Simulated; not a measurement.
Entries from a set of simulations; values are calculated unless marked as measured.

## A hypothetical structure for ScW

It takes space group Imma (No. 74, orthorhombic). Conventional cell: a = 4.407 Å, b = 4.808 Å, c = 6.762 Å, α = 90.00°, β = 90.00°, γ = 90.00°. Nearest to W lie 2 W at 2.64 Å and 4 Sc at 2.80 to 2.92 Å. Sc has 4 W at 2.80 to 2.92 Å and 4 Sc at 2.85 to 2.88 Å nearest. Farther neighbours are not listed. That group holds within 0.01 Å; judged at 0.001 Å it is Pnma (No. 62).

```
W Sc
1.0
     4.80788    0.00000    0.00000
     0.00000    4.40684    0.00000
     0.00000    0.00000    6.76234
W Sc
4 4
Direct
  0.99991 0.75000 0.39307
  0.49991 0.75000 0.10693
  0.00009 0.25000 0.60693
  0.50009 0.25000 0.89307
  0.99959 0.75000 0.86345
  0.49959 0.75000 0.63655
  0.00041 0.25000 0.13655
  0.50041 0.25000 0.36345
```

| Property | Result |
| --- | --- |
| method | DFT, PBEsol, plane-wave PAW, files of the set soft_1, scalar-relativistic, no spin, cell and ions relaxed at zero pressure; PAW set soft_1 (and 1 further level or step) |
| program | unnamed code |
| settings of one run | cutoff 420 eV, 4×6×5 k-mesh, Fermi-Dirac occupations, smearing width 0.05 eV, PAW set soft 1 |
| cost | 2 runs, 2.2 min in all on 4 threads of Arm Neoverse V1, shared host (the runs of this entry) |
| notes | Bands cross the Fermi level, so it is a metal or semimetal at this level. Spin-orbit coupling is left out, which can matter for elements this heavy. The runs have no spin, and magnetism wasn’t tested. |
| space group, relaxed | Imma |
| conventional cell | a = 4.407, b = 4.808, c = 6.762 Å; α = 90.0°, β = 90.0°, γ = 90.0° |
| volume per atom | 17.91 Å³ (guess 21.50) |

ScW relaxes to Imma with a = 4.407, b = 4.808 and c = 6.762 Å. The guessed volume was 20 % too large.

[Logs are printed without paths, hosts, clocks, repeated set-up lines and the standing remarks that a program may print on its own settings, such as how far it seeks lower states.]

[Hosts, paths, dates, database ids (printed as entryN), source tags and the programs' standing remarks are cut or masked in the printed files.]
